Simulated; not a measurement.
# H on Al(100): change of the work function, part 2 of 6

How does H on the bridge site change the work function of Al(100) as the layer fills?

Plane-wave DFT, r2SCAN, built-in PAW (the session's first sound run).

So far, work function, upper face (eV): step 2 (the clean slab) 4.40.

### Step 3. Adsorbate added, k-mesh 4×4×1, coverage 0.111 ML

System of this step: Al36H (H/Al(100)). The cell holds 37 atoms: 36 Al and 1 H. Its edges and angles: a = 8.591 Å, b = 8.591 Å, c = 24.626 Å, α = 90.0°, β = 90.0°, γ = 90.0°. Vacuum lies along c.

The clean slab as it ended is repeated in the plane and the adsorbate is set on one face; the cell's size fixes the coverage, and the k-mesh shrinks with it to keep the sampling density about even. Adsorbate and upper layers relax, since the dipole depends on the height.

input.yaml

```yaml
crystal:
  lattice:
    - [8.5913473914, 0.0, 0.0]
    - [0.0, 8.5913473914, 0.0]
    - [0.0, 0.0, 24.625839563]
  atoms:
    - { symbol: Al, position: [0.1666666667, 0.1666666667, 0.3654697732] }
    - { symbol: Al, position: [0.0, 0.0, 0.4477004721] }
    - { symbol: Al, position: [0.1666666667, 0.1666666667, 0.5317231692] }
    - { symbol: Al, position: [0.0, 0.0, 0.6138207706] }
    - { symbol: Al, position: [0.1666666667, 0.5, 0.3654697732] }
    - { symbol: Al, position: [0.0, 0.3333333333, 0.4477004721] }
    - { symbol: Al, position: [0.1666666667, 0.5, 0.5317231692] }
    - { symbol: Al, position: [0.0, 0.3333333333, 0.6138207706] }
    - { symbol: Al, position: [0.1666666667, 0.8333333333, 0.3654697732] }
    - { symbol: Al, position: [0.0, 0.6666666667, 0.4477004721] }
    - { symbol: Al, position: [0.1666666667, 0.8333333333, 0.5317231692] }
    - { symbol: Al, position: [0.0, 0.6666666667, 0.6138207706] }
    - { symbol: Al, position: [0.5, 0.1666666667, 0.3654697732] }
    - { symbol: Al, position: [0.3333333333, 0.0, 0.4477004721] }
    - { symbol: Al, position: [0.5, 0.1666666667, 0.5317231692] }
    - { symbol: Al, position: [0.3333333333, 0.0, 0.6138207706] }
    - { symbol: Al, position: [0.5, 0.5, 0.3654697732] }
    - { symbol: Al, position: [0.3333333333, 0.3333333333, 0.4477004721] }
    - { symbol: Al, position: [0.5, 0.5, 0.5317231692] }
    - { symbol: Al, position: [0.3333333333, 0.3333333333, 0.6138207706] }
    - { symbol: Al, position: [0.5, 0.8333333333, 0.3654697732] }
    - { symbol: Al, position: [0.3333333333, 0.6666666667, 0.4477004721] }
    - { symbol: Al, position: [0.5, 0.8333333333, 0.5317231692] }
    - { symbol: Al, position: [0.3333333333, 0.6666666667, 0.6138207706] }
    - { symbol: Al, position: [0.8333333333, 0.1666666667, 0.3654697732] }
    - { symbol: Al, position: [0.6666666667, 0.0, 0.4477004721] }
    - { symbol: Al, position: [0.8333333333, 0.1666666667, 0.5317231692] }
    - { symbol: Al, position: [0.6666666667, 0.0, 0.6138207706] }
    - { symbol: Al, position: [0.8333333333, 0.5, 0.3654697732] }
    - { symbol: Al, position: [0.6666666667, 0.3333333333, 0.4477004721] }
    - { symbol: Al, position: [0.8333333333, 0.5, 0.5317231692] }
    - { symbol: Al, position: [0.6666666667, 0.3333333333, 0.6138207706] }
    - { symbol: Al, position: [0.8333333333, 0.8333333333, 0.3654697732] }
    - { symbol: Al, position: [0.6666666667, 0.6666666667, 0.4477004721] }
    - { symbol: Al, position: [0.8333333333, 0.8333333333, 0.5317231692] }
    - { symbol: Al, position: [0.6666666667, 0.6666666667, 0.6138207706] }
    - { symbol: H, position: [0.1666666667, 0.0, 0.6345302268] }
kpoints:
  mp_grid: { grid: [4, 4, 1] }
hamiltonian:
  xc: r2scan
scf:
  occupations: { method: fermi_dirac, width: 0.1 }
  convergence: { dr2_threshold: 1.0e-08 }
efield:
  axis: 3
  dipole_correction: true
  ramp_position: 0.97
  ramp_width: 0.06
relax:
  f_tol: 0.02
  max_steps: 60
  constraints:
    - { sites: [0, 1, 4, 5, 8, 9, 12, 13, 16, 17, 20, 21, 24, 25, 28, 29, 32, 33] }
output:
  bader: true
  write_potential: true
  write_density: true
  volumetric_format: npy
```

The run is started by

```sh
$ dft run input.yaml --threads 4 --pin off --max-ram 6144MiB --backend cpu --events-out ev --progress --plain --runs-dir out
```

Numbers of over 12 decimals in the logs are rounded to 6 here.

The log of the run:

```text
[...]
Crystal: 37 atoms, lattice volume = 1817.664 Å³
Basis set: ecut = 500 eV, 46097 PW (Γ), exchange–correlation on 256×256×720 points (64 copies of the dense FFT grid, shifted against one another)
Bands: 92, of which v1, the nominal top of the filled ones, is band 55 counted from 1 (54 counted from 0)
Symmetry: 4 space group operations
[...]
k-points: 9 of 16
[...]
SCF iter   1: F=—  HF=-19459.742270 eV  |F-HF|=—  |Δ(HF+E_count)|=         —  Δρ=2.36e-3  dr2=2.64e-1  dr2_τ=1.30e-1  ethr=1.77e-3  p=0.002 e·Å  D=1.56e-4 V/Å  ΔV_dip=-0.00 eV  dr2_dipole=1.21e-5  V_vac-E_F(+/−)=4.16/4.16 eV  ⟨swp⟩=8.4  Hψ=4902  notcnv=0  defer=12
[...]
SCF iter   8: F=-19459.943995 eV  HF=-19459.943995 eV  |F-HF|=1.73e-9  |Δ(HF+E_count)|=   2.43e-8  Δρ=2.19e-7  dr2=1.54e-9  dr2_τ=5.30e-12  ethr=9.17e-12  p=0.033 e·Å  D=3.32e-3 V/Å  ΔV_dip=-0.08 eV  dr2_dipole=5.17e-11  V_vac-E_F(+/−)=4.32/4.40 eV  ⟨swp⟩=10.2  Hψ=5168  notcnv=0
SCF 1 converged in 8 iterations: F = -19459.943995 eV  dr2 = 1.54e-9
[...]
relax step   1: F+E_penalty+E_count = -19459.94399543 eV  Δ(F+E_penalty+E_count) = +0.000e0 eV  max|allowed force component| = 2.191e0 eV/Å  Δτ_max = 0.0000 Å  (8 SCF iters, accepted)
[...]
SCF iter   8: F=-19460.524302 eV  HF=-19460.524302 eV  |F-HF|=1.78e-9  |Δ(HF+E_count)|=   6.10e-8  Δρ=2.59e-7  dr2=2.78e-9  dr2_τ=1.03e-11  ethr=9.17e-12  p=0.030 e·Å  D=2.97e-3 V/Å  ΔV_dip=-0.07 eV  dr2_dipole=2.76e-12  V_vac-E_F(+/−)=4.33/4.40 eV  ⟨swp⟩=10.6  Hψ=5376  notcnv=0
SCF 2 converged in 8 iterations: F = -19460.524302 eV  dr2 = 2.78e-9
[...]
relax step   2: F+E_penalty+E_count = -19460.52430231 eV  Δ(F+E_penalty+E_count) = -5.803e-1 eV  max|allowed force component| = 1.242e0 eV/Å  Δτ_max = 0.1775 Å  (8 SCF iters, accepted)
SCF iter   1: F=—  HF=-19460.756899 eV  |F-HF|=—  |Δ(HF+E_count)|=         —  Δρ=2.25e-3  dr2=7.98e-2  dr2_τ=4.66e-3  ethr=1.63e-3  p=0.030 e·Å  D=2.97e-3 V/Å  ΔV_dip=-0.07 eV  dr2_dipole=3.09e-3  V_vac-E_F(+/−)=4.32/4.40 eV  ⟨swp⟩=3.9  Hψ=1929  notcnv=0  defer=68
[...]
SCF iter   7: F=-19460.734483 eV  HF=-19460.734483 eV  |F-HF|=8.95e-9  |Δ(HF+E_count)|=   1.69e-7  Δρ=4.34e-7  dr2=6.22e-9  dr2_τ=4.49e-11  ethr=9.17e-12  p=0.012 e·Å  D=1.23e-3 V/Å  ΔV_dip=-0.03 eV  dr2_dipole=7.40e-11  V_vac-E_F(+/−)=4.37/4.40 eV  ⟨swp⟩=9.2  Hψ=5951  notcnv=0
SCF 3 converged in 7 iterations: F = -19460.734483 eV  dr2 = 6.22e-9
relax step   3: F+E_penalty+E_count = -19460.73448301 eV  Δ(F+E_penalty+E_count) = -2.102e-1 eV  max|allowed force component| = 2.275e-1 eV/Å  Δτ_max = 0.1947 Å  (7 SCF iters, accepted)
[...]
relax step   4: F+E_penalty+E_count = -19460.74198848 eV  Δ(F+E_penalty+E_count) = -7.505e-3 eV  max|allowed force component| = 2.473e-1 eV/Å  Δτ_max = 0.1564 Å  (7 SCF iters, accepted)
SCF iter   1: F=—  HF=-19460.756217 eV  |F-HF|=—  |Δ(HF+E_count)|=         —  Δρ=6.82e-4  dr2=3.52e-2  dr2_τ=6.79e-4  ethr=1.65e-4  p=0.006 e·Å  D=6.35e-4 V/Å  ΔV_dip=-0.02 eV  dr2_dipole=2.25e-3  V_vac-E_F(+/−)=4.37/4.39 eV  ⟨swp⟩=2.9  Hψ=1845  notcnv=0  defer=72
[...]
SCF iter   7: F=-19460.756715 eV  HF=-19460.756715 eV  |F-HF|=2.19e-9  |Δ(HF+E_count)|=   4.02e-8  Δρ=2.15e-7  dr2=1.81e-9  dr2_τ=9.32e-12  ethr=9.17e-12  p=0.010 e·Å  D=9.55e-4 V/Å  ΔV_dip=-0.02 eV  dr2_dipole=2.35e-12  V_vac-E_F(+/−)=4.37/4.40 eV  ⟨swp⟩=10.4  Hψ=5316  notcnv=0
SCF 5 converged in 7 iterations: F = -19460.756715 eV  dr2 = 1.81e-9
relax step   5: F+E_penalty+E_count = -19460.75671541 eV  Δ(F+E_penalty+E_count) = -1.473e-2 eV  max|allowed force component| = 1.852e-2 eV/Å  Δτ_max = 0.0575 Å  (7 SCF iters, accepted)
NSCF: frozen V_eff on 9 k-points
[...]
SCF iter   2: F=-19460.756715 eV  HF=-19460.756715 eV  |F-HF|=2.29e-10  |Δ(HF+E_count)|=   2.63e-9  Δρ=9.32e-8  dr2=4.35e-10  dr2_τ=1.62e-12  ethr=1.65e-12  p=0.010 e·Å  D=9.55e-4 V/Å  ΔV_dip=-0.02 eV  dr2_dipole=3.17e-11  V_vac-E_F(+/−)=4.37/4.40 eV  ⟨swp⟩=9.0  Hψ=4448  notcnv=0
SCF 6 converged in 2 iterations: F = -19460.756715 eV  dr2 = 4.35e-10
[...]
SCF converged after 2 iterations
Free energy (F): -19460.756715 eV
[...]
Internal energy: -19460.301050 eV  (E = F + TS)
E sigma→0 (E₀):  -19460.528882 eV
Entropy (-TS):   -0.455666 eV (-12.315 meV/atom)
Fermi energy:    -0.280284 eV
Dipole field:    D = 0.000958 V/Å  (p = 0.009622 e·Å, saw-weighted, corrected)
Work function:   Φ+ = 4.3715 eV   Φ− = 4.3951 eV
[...]
--- Forces (eV/Å), atoms counted from 1 ---
  atom   1  Al     0.00000000    -0.00068247     0.07217458
  atom   2  Al     0.01519609     0.00000000    -0.01025759
  atom   3  Al     0.00000000    -0.00061108     0.00067570
  atom   4  Al     0.01852433     0.00000000     0.00395540
  atom   5  Al     0.00000000     0.00000000     0.00901587
  atom   6  Al    -0.00733359     0.03596583    -0.05001231
  atom   7  Al     0.00000000     0.00000000    -0.01204243
  atom   8  Al    -0.00021226     0.00509222    -0.00247823
  atom   9  Al     0.00000000     0.00068247     0.07217458
  atom  10  Al    -0.00733359    -0.03596583    -0.05001231
  atom  11  Al     0.00000000     0.00061108     0.00067570
  atom  12  Al    -0.00021226    -0.00509222    -0.00247823
  atom  13  Al     0.03616882    -0.00931790     0.08055281
  atom  14  Al    -0.01519609     0.00000000    -0.01025759
  atom  15  Al     0.00351935     0.00303822    -0.00834137
  atom  16  Al    -0.01852433     0.00000000     0.00395540
  atom  17  Al    -0.01655481     0.00000000     0.03738994
  atom  18  Al     0.00733359     0.03596583    -0.05001231
  atom  19  Al    -0.00178974     0.00000000    -0.00643762
  atom  20  Al     0.00021226     0.00509222    -0.00247823
  atom  21  Al     0.03616882     0.00931790     0.08055281
  atom  22  Al     0.00733359    -0.03596583    -0.05001231
  atom  23  Al     0.00351935    -0.00303822    -0.00834137
  atom  24  Al     0.00021226    -0.00509222    -0.00247823
  atom  25  Al    -0.03616882    -0.00931790     0.08055281
  atom  26  Al     0.00000000     0.00000000    -0.13398820
  atom  27  Al    -0.00351935     0.00303822    -0.00834137
  atom  28  Al     0.00000000     0.00000000     0.00155193
  atom  29  Al     0.01655481     0.00000000     0.03738994
  atom  30  Al     0.00000000    -0.04357887    -0.06708486
  atom  31  Al     0.00178974     0.00000000    -0.00643762
  atom  32  Al     0.00000000    -0.00109095    -0.00214315
  atom  33  Al    -0.03616882     0.00931790     0.08055281
  atom  34  Al     0.00000000     0.04357887    -0.06708486
  atom  35  Al    -0.00351935    -0.00303822    -0.00834137
  atom  36  Al     0.00000000     0.00109095    -0.00214315
  atom  37  H      0.00000000     0.00000000     0.00002667
  max |Σ_I F_I| component: 7.80e-6 eV/Å
--- Band table (eV; the first three rows and the last of 9) ---
  k-point 0: bands = [... 51 lower, -0.6648, -0.6522, -0.6110, -0.3771, -0.3582, -0.3464, -0.2487, -0.2455, ... 33 higher]
  k-point 1: bands = [... 51 lower, -0.9311, -0.6665, -0.2512, -0.1609, -0.1117, 0.0710, 0.2003, 0.2233, ... 33 higher]
  k-point 2: bands = [... 51 lower, -1.2490, -0.6559, -0.1657, -0.0445, 0.0980, 0.1384, 0.1516, 0.6095, ... 33 higher]
  k-point 8: bands = [... 51 lower, 0.0448, 0.0774, 0.2597, 0.3185, 0.3191, 0.3255, 0.3319, 0.3330, ... 33 higher]
--- Relaxed structure (5 steps of the walk, 5 accepted, 0 SCFs on fresh bases) ---
  F+E_penalty+E_count = -19460.75671541 eV   max|allowed force component| = 1.852e-2 eV/Å
  atoms:
    - { symbol: Al, position: [0.166667, 0.166667, 0.365470] }
    - { symbol: Al, position: [1.6666659794015235e-11, 0.0, 0.447700] }
    - { symbol: Al, position: [0.166667, 0.164991, 0.528497] }
    - { symbol: Al, position: [7.610308131635926e-5, 0.0, 0.609709] }
    - { symbol: Al, position: [0.166667, 0.5, 0.365470] }
    - { symbol: Al, position: [1.6666659794015235e-11, 0.3333333333, 0.447700] }
    - { symbol: Al, position: [0.166667, 0.5, 0.527355] }
    - { symbol: Al, position: [-0.000935208, 0.335542, 0.608334] }
    - { symbol: Al, position: [0.166667, 0.8333333333, 0.365470] }
    - { symbol: Al, position: [1.6666659794015235e-11, 0.6666666667, 0.447700] }
    - { symbol: Al, position: [0.166667, 0.835009, 0.528497] }
    - { symbol: Al, position: [-0.000935208, 0.664458, 0.608334] }
    - { symbol: Al, position: [0.500000, 0.166667, 0.365470] }
    - { symbol: Al, position: [0.333333, 0.0, 0.447700] }
    - { symbol: Al, position: [0.501003, 0.166736, 0.527612] }
    - { symbol: Al, position: [0.333257, 0.0, 0.609709] }
    - { symbol: Al, position: [0.500000, 0.5, 0.365470] }
    - { symbol: Al, position: [0.333333, 0.3333333333, 0.447700] }
    - { symbol: Al, position: [0.500125, 0.5, 0.527339] }
    - { symbol: Al, position: [0.334269, 0.335542, 0.608334] }
    - { symbol: Al, position: [0.500000, 0.8333333333, 0.365470] }
    - { symbol: Al, position: [0.333333, 0.6666666667, 0.447700] }
    - { symbol: Al, position: [0.501003, 0.833264, 0.527612] }
    - { symbol: Al, position: [0.334269, 0.664458, 0.608334] }
    - { symbol: Al, position: [0.833333, 0.166667, 0.365470] }
    - { symbol: Al, position: [0.666667, 0.0, 0.447700] }
    - { symbol: Al, position: [0.832330, 0.166736, 0.527612] }
    - { symbol: Al, position: [0.666667, 0.0, 0.609626] }
    - { symbol: Al, position: [0.833333, 0.5, 0.365470] }
    - { symbol: Al, position: [0.666667, 0.3333333333, 0.447700] }
    - { symbol: Al, position: [0.833209, 0.5, 0.527339] }
    - { symbol: Al, position: [0.666667, 0.333418, 0.608411] }
    - { symbol: Al, position: [0.833333, 0.8333333333, 0.365470] }
    - { symbol: Al, position: [0.666667, 0.6666666667, 0.447700] }
    - { symbol: Al, position: [0.832330, 0.833264, 0.527612] }
    - { symbol: Al, position: [0.666667, 0.666582, 0.608411] }
    - { symbol: H, position: [0.166667, 0.0, 0.652925] }
--- Bader charges: 37 sites ---
  site symbol  charge [e]  shift [e]
     0     Al      0.0114     0.0000
     1     Al     -0.0192     0.0000
     2     Al     -0.0407     0.0000
     3     Al      0.4788     0.0001
     4     Al      0.0051     0.0000
     5     Al      0.0047     0.0000
     6     Al     -0.0558     0.0000
     7     Al     -0.0252     0.0000
     8     Al      0.0114     0.0000
     9     Al      0.0047     0.0000
    10     Al     -0.0407     0.0000
    11     Al     -0.0252     0.0000
    12     Al      0.0104     0.0000
    13     Al     -0.0192     0.0000
    14     Al      0.0186     0.0000
    15     Al      0.4787     0.0001
    16     Al      0.0001     0.0000
    17     Al      0.0047     0.0000
    18     Al      0.0175     0.0000
    19     Al     -0.0252     0.0000
    20     Al      0.0104     0.0000
    21     Al      0.0047     0.0000
    22     Al      0.0186     0.0000
    23     Al     -0.0252     0.0000
    24     Al      0.0104     0.0000
    25     Al     -0.0283     0.0000
    26     Al      0.0185     0.0000
    27     Al      0.0306     0.0000
    28     Al      0.0001     0.0000
    29     Al     -0.0112     0.0000
    30     Al      0.0175     0.0000
    31     Al     -0.0042     0.0000
    32     Al      0.0104     0.0000
    33     Al     -0.0112     0.0000
    34     Al      0.0186     0.0000
    35     Al     -0.0042     0.0000
    36      H     -0.8504     0.0003
  estimated error of the sums over rays = 5.1e-4 e
```

Wall time 7.1 min (4 threads of Arm Neoverse V2, shared host); peak memory 4.9 GiB; 28 min of CPU time.

The steps of the relaxation:

```
step  energy less that of the first step (eV)  largest force component (eV/Å)
   1                                   0.0000                          2.1908
   2                                  -0.5803                          1.2416
   3                                  -0.7905                          0.2275
   4                                  -0.7980                          0.2473
   5                                  -0.8127                          0.0185
```

Forces are held to the 4 operations that the run works with; a distortion that breaks them can't arise in this run.

The atoms that moved most (Å):

```
atom      dx      dy      dz  length
 H37   0.000   0.000   0.453   0.453
 Al8  -0.008   0.019  -0.135   0.137
Al20   0.008   0.019  -0.135   0.137
Al12  -0.008  -0.019  -0.135   0.137
Al24   0.008  -0.019  -0.135   0.137
Al32   0.000   0.001  -0.133   0.133
Al36   0.000  -0.001  -0.133   0.133
Al19   0.001   0.000  -0.108   0.108
```

The relaxed structure:

```xyz
37
Lattice="8.5913 0.0000 0.0000 0.0000 8.5913 0.0000 0.0000 0.0000 24.6258" Properties=species:S:1:pos:R:3
Al    1.4319    1.4319    9.0000
Al    0.0000    0.0000   11.0250
Al    1.4319    1.4175   13.0147
Al    0.0007    0.0000   15.0146
Al    1.4319    4.2957    9.0000
Al    0.0000    2.8638   11.0250
Al    1.4319    4.2957   12.9866
Al   -0.0080    2.8828   14.9807
Al    1.4319    7.1595    9.0000
Al    0.0000    5.7276   11.0250
Al    1.4319    7.1738   13.0147
Al   -0.0080    5.7086   14.9807
Al    4.2957    1.4319    9.0000
Al    2.8638    0.0000   11.0250
Al    4.3043    1.4325   12.9929
Al    2.8631    0.0000   15.0146
Al    4.2957    4.2957    9.0000
Al    2.8638    2.8638   11.0250
Al    4.2967    4.2957   12.9862
Al    2.8718    2.8828   14.9807
Al    4.2957    7.1595    9.0000
Al    2.8638    5.7276   11.0250
Al    4.3043    7.1589   12.9929
Al    2.8718    5.7086   14.9807
Al    7.1595    1.4319    9.0000
Al    5.7276    0.0000   11.0250
Al    7.1508    1.4325   12.9929
Al    5.7276    0.0000   15.0126
Al    7.1595    4.2957    9.0000
Al    5.7276    2.8638   11.0250
Al    7.1584    4.2957   12.9862
Al    5.7276    2.8645   14.9826
Al    7.1595    7.1595    9.0000
Al    5.7276    5.7276   11.0250
Al    7.1508    7.1589   12.9929
Al    5.7276    5.7268   14.9826
H     1.4319    0.0000   16.0788
```

This step gave:

| Quantity | Value |
| --- | --- |
| energy at zero smearing | -19460.5289 eV |
| work function, upper face | 4.372 eV |
| work function, lower face | 4.395 eV |
| dipole along the normal | 0.009622 e·Å |
| step between the vacuum levels | -0.02359 eV |

Running mean over 2.025 Å of the planar mean; the ramp of the sawtooth is left out. Table of electron's electrostatic potential energy less the Fermi level by z:

z (Å), electron's electrostatic potential energy less the Fermi level (eV) and a bar from the least value:
```
      3.5       4.40 ##############################
      4.0       4.39 ##############################
      4.5       4.39 ##############################
      5.0       4.39 ##############################
      5.5       4.38 ##############################
      6.0       4.33 ##############################
      6.5       4.16 #############################
      7.0       3.58 ###########################
      7.5       1.93 ######################
      8.0      -0.50 ##############
      8.5      -2.84 ######
      9.0      -4.21 ##
      9.5      -4.54 #
     10.0      -4.60 #
     10.5      -4.63 #
     11.0      -4.68 
     11.5      -4.80 
     12.0      -4.82 
     12.5      -4.80 
     13.0      -4.71 
     13.5      -4.73 
     14.0      -4.73 
     14.5      -4.66 #
     15.0      -4.30 ##
     15.5      -2.94 ######
     16.0      -0.61 ##############
     16.5       1.83 ######################
     17.0       3.49 ###########################
     17.5       4.13 #############################
     18.0       4.31 ##############################
     18.5       4.35 ##############################
     19.0       4.37 ##############################
     19.5       4.37 ##############################
     20.0       4.37 ##############################
     20.5       4.37 ##############################
     21.0       4.37 ##############################
     21.5       4.37 ##############################
```

The relaxation took 5 steps and lowered the energy by 0.81 eV; the largest force on the free atoms ends at 0.019 eV/Å.

The covered face has 4.37 eV, -0.03 eV against the clean one; the bare back face has moved by -0.01 eV, a measure of how thin the slab is.

(Continued in part 3 of 6.)

[Logs are printed without paths, hosts, clocks, repeated set-up lines and the standing remarks that a program may print on its own settings, such as how far it seeks lower states.]

[Hosts, paths, dates, database ids (printed as entryN), source tags and the programs' standing remarks are cut or masked in the printed files.]

[Maps of the electrostatic potential energy from the program leave out the sawtooth potential of an applied field or a dipole correction, so their vacuum need not be flat; planar profiles and work functions include it.]
